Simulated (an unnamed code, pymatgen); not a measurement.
**Indexing a powder pattern**

The list is the powder pattern of one crystalline phase, taken with Ag Kα (mean) X-rays, λ = 0.560885 Å. Its formula is LiZn4As3.

Calculated pattern (pymatgen): kinematic powder X-ray diffraction, neutral independent atoms without anomalous dispersion, Lorentz-polarisation factor of an unpolarised beam without monochromator, isotropic B of 0.55 Å² (As), 0.52 Å² (Zn) and 0.94 Å² (Li). Listed are lines of intensity 1 or more between 2° and 25°, the first 20.

```tsv
2θ (°)	I
3.280	65.4
6.562	22.4
7.835	5.3
8.495	32.6
9.850	1.1
10.226	33.4
11.089	1.0
11.566	13.0
12.598	3.8
12.895	12.2
14.852	100.0
15.321	5.0
15.706	45.1
16.049	6.0
16.452	1.3
17.038	7.7
17.229	6.0
17.574	1.2
17.882	8.8
18.246	7.8
```

Q: What are the crystal system, the lattice parameters and the possible space groups?

A cell with tetragonal axes accounts for every line: 1/d² = (h² + k²)/a² + l²/c². Least squares over the listed lines gives 1/a² = 0.059343 and 1/c² = 0.010412 Å⁻².

| 2θ (°) | 1/d² obs | hkl | 1/d² calc |
| --- | --- | --- | --- |
| 3.280 | 0.01041 | 001 | 0.01041 |
| 6.562 | 0.04165 | 002 | 0.04165 |
| 7.835 | 0.05935 | 100 | 0.05934 |
| 8.495 | 0.06975 | 101 | 0.06975 |
| 9.850 | 0.09372 | 003 | 0.09371 |
| 10.226 | 0.10099 | 102 | 0.10099 |
| 11.089 | 0.11870 | 110 | 0.11869 |
| 11.566 | 0.12909 | 111 | 0.12910 |
| 12.598 | 0.15306 | 103 | 0.15305 |
| 12.895 | 0.16033 | 112 | 0.16033 |
| 14.852 | 0.21239 | 113 | 0.21239 |
| 15.321 | 0.22594 | 104 | 0.22594 |
| 15.706 | 0.23737 | 200 | 0.23737 |
| 16.049 | 0.24778 | 201 | 0.24778 |
| 16.452 | 0.26029 | 005 | 0.26030 |
| 17.038 | 0.27902 | 202 | 0.27902 |
| 17.229 | 0.28527 | 114 | 0.28528 |
| 17.574 | 0.29672 | 210 | 0.29671 |
| 17.882 | 0.30712 | 211 | 0.30712 |
| 18.246 | 0.31965 | 105 | 0.31964 |

Cell: a = 4.1050 Å, c = 9.8001 Å; volume 165.1 Å³.

In the true structure no condition holds for general hkl: the lattice is primitive. The space group sets no further condition on zones or rows. Absences alone leave P4, P-4, P4/m, P422, P4mm, P-42m, P-4m2 and P4/mmm; intensities must choose among them.

In the model, 1 formula unit of LiZn4As3 fills the cell, 20.6 Å³ a site, density 4.96 g/cm³.

Structure used (LiZn₄As₃, P4/mmm (no. 123)):

```csv
site,atom,x,y,z
1a,As,0,0,0
2h,As,1/2,1/2,0.6781
4i,Zn,1/2,0,0.8281
1b,Li,0,0,1/2
```

A made-up structure: cell and coordinates come from a PBE relaxation of a made-up starting structure.

What the underlying runs cost (LiZn4As3), all on 4 threads of AMD EPYC 7R13 (Zen 3), shared host:

| program | run | level | atoms | k-mesh | cutoff | wall time |
| --- | --- | --- | --- | --- | --- | --- |
| pymatgen | X-ray powder pattern | – | – | – | – | 1.6 s |
| unnamed code | cell relaxation | PBE | 8 | 7×7×3 | 420 eV | 21 s |

[Logs are printed without paths, hosts, clocks, repeated set-up lines and the standing remarks that a program may print on its own settings, such as how far it seeks lower states.]

[A formula made up here can match a known compound.]
